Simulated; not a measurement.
# C(111) with CF3 on 25 % of the top atoms and H on the rest: bands and core levels, part 3 of 3

Aim: core-level components, unfolded bands and work function of C(111) with CF3 on 25 % of the top atoms and H on the rest.

DFT, PBE, plane-wave PAW, default files, scalar-relativistic.

So far, gap on the k-mesh (eV): step 2 (layer-resolved bands, DOS and potential) 2.93.

## Step 3: Core levels by total-energy differences

XPS shifts tell sites apart. Each chosen atom gets a core hole in a self-consistent pass of its own.

Contents of input.yaml:

```yaml
crystal:
  lattice:
    - [5.044499777, 0.0, 0.0]
    - [2.5222498885, 4.3686649563, 0.0]
    - [0.0, 0.0, 21.6679089229]
  atoms:
    - { symbol: F, position: [0.1398265082, 0.1429838607, 0.6930974094] }
    - { symbol: F, position: [0.7171896312, 0.1398265082, 0.6930974094] }
    - { symbol: F, position: [0.1429838607, 0.7171896312, 0.6930974094] }
    - { symbol: C_h, position: [0.0, 0.0, 0.6667640436] }
    - { symbol: H, position: [0.5025195037, -0.0055551095, 0.6365014203] }
    - { symbol: H, position: [-0.0055551095, 0.5030356057, 0.6365014203] }
    - { symbol: H, position: [0.5030356057, 0.5025195037, 0.6365014203] }
    - { symbol: C_h, position: [0.0, 0.0, 0.5911704462] }
    - { symbol: C, position: [0.5003765313, -0.0009529406, 0.5864523946] }
    - { symbol: C, position: [-0.0009529406, 0.5005764093, 0.5864523946] }
    - { symbol: C, position: [0.5005764093, 0.5003765313, 0.5864523946] }
    - { symbol: C, position: [0.8334713338, 0.3331450666, 0.5650157985] }
    - { symbol: C, position: [0.3333333333, 0.3333333333, 0.5641784671] }
    - { symbol: C, position: [0.8333835996, 0.8334713338, 0.5650157985] }
    - { symbol: C, position: [0.3331450666, 0.8333835996, 0.5650157985] }
    - { symbol: C, position: [0.8347049774, 0.3306664346, 0.4932814481] }
    - { symbol: C, position: [0.3333333333, 0.3333333333, 0.4928760403] }
    - { symbol: C, position: [0.834628588, 0.8347049774, 0.4932814481] }
    - { symbol: C, position: [0.3306664346, 0.834628588, 0.4932814481] }
    - { symbol: C_h, position: [0.1666232507, 0.1665507523, 0.4692527426] }
    - { symbol: C, position: [0.6668259969, 0.1666232507, 0.4692527426] }
    - { symbol: C, position: [0.1665507523, 0.6668259969, 0.4692527426] }
    - { symbol: C, position: [0.6666666667, 0.6666666667, 0.4699990924] }
    - { symbol: C, position: [0.1666666667, 0.1666666667, 0.398047275] }
    - { symbol: C, position: [0.6666666667, 0.1666666667, 0.398047275] }
    - { symbol: C, position: [0.1666666667, 0.6666666667, 0.398047275] }
    - { symbol: C, position: [0.6666666667, 0.6666666667, 0.398047275] }
    - { symbol: C, position: [0.0, 0.0, 0.374286233] }
    - { symbol: C, position: [0.5, 0.0, 0.374286233] }
    - { symbol: C, position: [0.0, 0.5, 0.374286233] }
    - { symbol: C, position: [0.5, 0.5, 0.374286233] }
    - { symbol: H, position: [0.0, 0.0, 0.323058401] }
    - { symbol: H, position: [0.5, 0.0, 0.323058401] }
    - { symbol: H, position: [0.0, 0.5, 0.323058401] }
    - { symbol: H, position: [0.5, 0.5, 0.323058401] }
kpoints:
  mp_grid: { grid: [6, 6, 1] }
scf:
  occupations: { method: fermi_dirac, width: 0.02 }
  n_extra_bands: 25
hamiltonian:
  xc: pbe
  pseudopotentials: { kind: paw }
output:
  forces: true
  write_potential: true
  volumetric_format: []
  core_levels:
    shells: { C_h: "1s" }
    counted_from: conduction_bottom
    add_spin: false
efield:
  axis: 3
  dipole_correction: true
```

On the command line:

```sh
> dft run input.yaml --threads 4 --pin off --max-ram 11264MiB --backend cpu --events-out ev --progress --plain --runs-dir out
```

Numbers of over 12 decimals in the logs are rounded to 6 here.

The log of the run:

```text
[...]
Crystal: 35 atoms, lattice volume = 477.512 Å³
Basis set: ecut = 420 eV, 9415 PW (Γ), exchange–correlation on 72×72×300 points (8 copies of the dense FFT grid, shifted against one another)
Bands: 89, of which v1, the nominal top of the filled ones, is band 64 counted from 1 (63 counted from 0)
Symmetry: 1 space group operations
[...]
k-points: 20 of 36 (time reversal used)
[...]
SCF iter   1: F=—  HF=-8806.157758 eV  |F-HF|=—  |Δ(HF+E_count)|=         —  Δρ=3.95e-3  dr2=1.20e-1  ethr=1.77e-3  p=-0.050 e·Å  D=-1.88e-2 V/Å  ΔV_dip=0.41 eV  dr2_dipole=2.96e-2  V_vac-E_F(+/−)=3.28/2.87 eV  ⟨swp⟩=15.4  Hψ=14282  notcnv=0  defer=162
[...]
SCF iter   8: F=-8806.136342 eV  HF=-8806.136342 eV  |F-HF|=8.18e-9  |Δ(HF+E_count)|=   1.06e-7  Δρ=2.43e-6  dr2=2.29e-8  ethr=7.81e-11  p=-0.185 e·Å  D=-7.01e-2 V/Å  ΔV_dip=1.52 eV  dr2_dipole=7.79e-10  V_vac-E_F(+/−)=3.77/2.25 eV  ⟨swp⟩=29.8  Hψ=20617  notcnv=0
SCF 1 converged in 8 iterations: F = -8806.136342 eV  dr2 = 2.29e-8
[...]
── core hole 1/3: 1s of C_h 3 ──
── 1s of C_h 3: 292.362 eV over the cell without the hole, in 25 iterations ──
── core hole 2/3: 1s of C_h 7 ──
── 1s of C_h 7: 288.039 eV over the cell without the hole, in 20 iterations ──
── core hole 3/3: 1s of C_h 19 ──
── 1s of C_h 19: 287.463 eV over the cell without the hole, in 20 iterations ──
SCF converged after 8 iterations
Free energy (F): -8806.136342 eV
[...]
Internal energy: -8806.136342 eV  (E = F + TS)
E sigma→0 (E₀):  -8806.136342 eV
Fermi energy:    2.981827 eV
Dipole field:    D = -0.070104 V/Å  (p = -0.184997 e·Å, saw-weighted, corrected)
Work function:   Φ+ = 3.7717 eV   Φ− = 2.2530 eV
[...]
--- Forces (eV/Å), atoms counted from 1 ---
  atom   1  F       0.00398254    -0.00225795     0.00988400
  atom   2  F      -0.00003601     0.00457774     0.00988404
  atom   3  F      -0.00394645    -0.00231901     0.00988371
  atom   4  C_h    -0.00000041     0.00000057    -0.02485390
  atom   5  H       0.00034815     0.00172843    -0.00363994
  atom   6  H       0.00132272    -0.00116575    -0.00364000
  atom   7  H      -0.00167087    -0.00056276    -0.00363978
  atom   8  C_h     0.00000004    -0.00000004    -0.00780875
  atom   9  C       0.00363175    -0.02022282    -0.01050278
  atom  10  C      -0.01932936     0.00696647    -0.01050256
  atom  11  C       0.01569751     0.01325710    -0.01050258
  atom  12  C       0.00259592    -0.01181785     0.00563881
  atom  13  C      -0.00000012    -0.00000028     0.00485930
  atom  14  C       0.00893626     0.00815662     0.00563839
  atom  15  C      -0.01153212     0.00366057     0.00563825
  atom  16  C      -0.00070002     0.01047985     0.00812292
  atom  17  C       0.00000001     0.00000019     0.01054061
  atom  18  C      -0.00872570    -0.00584589     0.00812303
  atom  19  C       0.00942581    -0.00463336     0.00812312
  atom  20  C_h    -0.00170637     0.00346460    -0.01418253
  atom  21  C      -0.00214734    -0.00321046    -0.01418244
  atom  22  C       0.00385386    -0.00025475    -0.01418248
  atom  23  C       0.00000004     0.00000008    -0.01025129
  atom  24  C      -0.02877692    -0.01852074    -0.95138130
  atom  25  C       0.03042811    -0.01566083    -0.95138125
  atom  26  C      -0.00165114     0.03418242    -0.95138137
  atom  27  C       0.00000001     0.00000037    -0.68132973
  atom  28  C       0.00000010    -0.00000027     0.73359957
  atom  29  C      -0.00003226     0.00324845     0.80106334
  atom  30  C       0.00282954    -0.00159662     0.80106340
  atom  31  C      -0.00279733    -0.00165232     0.80106340
  atom  32  H       0.00000002    -0.00000002     0.10762830
  atom  33  H       0.00017742    -0.00640253     0.11092579
  atom  34  H      -0.00563347     0.00304759     0.11092568
  atom  35  H       0.00545603     0.00335495     0.11092562
  max |Σ_I F_I| component: 1.69e-4 eV/Å
--- Band table (eV; the first three rows and the last of 20) ---
  k-point 0: bands = [... 60 lower, 0.4528, 0.4528, 1.5122, 1.5122, 4.4377, 5.8933, 6.2777, 6.9641, ... 21 higher]
  k-point 1: bands = [... 60 lower, 0.1424, 0.2145, 0.7994, 1.2529, 4.6031, 6.1081, 6.4074, 6.7338, ... 21 higher]
  k-point 2: bands = [... 60 lower, -0.8290, -0.5937, 0.0986, 0.5986, 5.0830, 6.4922, 6.7283, 6.8351, ... 21 higher]
  k-point 19: bands = [... 60 lower, -0.4395, -0.2491, -0.1978, -0.1418, 5.8320, 5.8374, 6.7828, 7.3040, ... 21 higher]
--- Core levels from the conduction bottom, as differences alone (as output.core_levels.counted_from types it; a hole's nearest image at 5.0 Å) ---
  the holes have no spin, as output.core_levels.add_spin types it
  atom         alike  shell      binding/eV   shift/eV difference/eV images/eV   SCF
  C_h 3            1     1s               –     +0.000       292.362         –    25
  C_h 7            1     1s               –     -4.323       288.039         –    20
  C_h 19           1     1s               –     -4.900       287.463         –    20
  the dataset of C_h with a 1s hole: scattering error 0.003 eV (0.001 eV in the local channel); free atom: scalar-relativistic, large and small components
```

Run time: 5.8 min. Hardware: 4 threads of Arm Neoverse N1, shared host; peak memory 1.5 GiB.

This step gave:

```
symmetry operations : 1
```

Each level is the free energy with the hole less that without it. The electron stays in the lowest empty state, so these are excitation energies, not binding energies. The hole's nearest image is 5.0 Å away, and the holes carry no spin, so absolute levels are rough.

```tsv
atom	region	shell	level (eV)	shift (eV)	j lines (eV)	doubts
C4	adsorbate	1s	292.36	+4.90	-	-
C8	layer 1	1s	288.04	+0.58	-	-
C20	middle	1s	287.46	+0.00	-	-
```

Shifts count from the last listed atom of each element. With the electron kept in the cell, its attraction to the hole differs by site and enters these shifts.

The intensity has structure finer than the step of the table below, so its rows give means over 0.25 eV, whole bins alone (the curve runs from 286 to 294 eV). Peaks (eV: height): 287.450: 99.6, 288.045: 100, 292.375: 99.6.

The C 1s lines of the listed atoms alone (other atoms of the cell aren't counted), as Gaussians 0.3 eV wide, no depth weighting. Table of intensity by C 1s level; means over each step:

```tsv
C 1s level (eV)	intensity (%)
286.75	3.3e-4
287.00	0.556
287.25	31.2
287.50	82.9
287.75	26.1
288.00	82.7
288.25	31.8
288.50	0.561
288.75	3.6e-4
289.00	0
289.25	0
289.50	0
289.75	0
290.00	0
290.25	0
290.50	0
290.75	0
291.00	0
291.25	0
291.50	0
291.75	0.00946
292.00	4.21
292.25	64.7
292.50	56.3
292.75	2.69
293.00	0.00422
```

## Step 4: What came out

| Item | Value |
| --- | --- |
| ionisation potential | 5.24 eV (upper face; lower face 3.72 eV) |
| electron affinity (Kohn–Sham) | 2.32 eV (slab's lowest empty level against the upper vacuum) |
| C core shifts among the listed atoms, from the last listed one | +0.00 to +4.90 eV |

In words: The valence top of C(111) with CF3 on 25 % of the top atoms and H on the rest lies 5.24 eV (upper face; lower face 3.72 eV) below the vacuum and the lowest empty level 2.32 eV below the vacuum of the upper face. That empty level sits on the lower face (86 % of its weight), so it is a surface level and no edge of the bulk's conduction band; it lies 0.80 eV below the vacuum of that face. Only the strongest levels a point were stored, too few to count surface states. The upper face's value lies 1.52 eV above that of the hydrogen-covered lower face; the difference is the dipole step of the groups. Core shifts: C +0.00 to +4.90 eV. Among the sites run, the most bound C 1s level is that of C4 (adsorbate), bonded to 3 F and 1 C; the least bound, 4.90 eV shallower, that of C20 (middle), bonded to 4 C. That is the order that electronegative neighbours give as a rule, though screening of the hole enters too. These are excitation energies with the electron kept in the cell, so its attraction to the hole, which differs by site, enters the order. At 21.2 eV the valence spectrum has its highest listed peaks within 10.8 eV at 2.9 eV (C 2p), 4.1 eV (C 2p), 4.8 eV (C 2p), 5.5 eV (C 2p) and 6.8 eV (C 2p). At 1486.7 eV the valence spectrum has its highest listed peaks within 28.1 eV at 10.1 eV (mixed, F 2s leading), 13.2 eV (C 2s), 14.6 eV (C 2s), 15.7 eV (C 2s) and 26.2 eV (F 2s). The shell named is the one with most of the intensity, cross sections included, not always the one with most states there. In the main run, from 1486.7 eV towards hard X-rays the F 2s share grows by 8 points, as its cross section falls more slowly with photon energy than those of the shells it gains on. The slab's own atoms span 4.7 Å, so bulk bands appear as a few quantum-well levels, and states of the two faces can mix. The affinity uses the Kohn–Sham gap, which is too small, so the true affinity is lower and the true ionisation potential usually higher.

[Logs are printed without paths, hosts, clocks, repeated set-up lines and the standing remarks that a program may print on its own settings, such as how far it seeks lower states.]

[Hosts, paths, dates, database ids (printed as entryN), source tags and the programs' standing remarks are cut or masked in the printed files.]

[Maps of the electrostatic potential energy from the program leave out the sawtooth potential of an applied field or a dipole correction, so their vacuum need not be flat; work functions include it.]
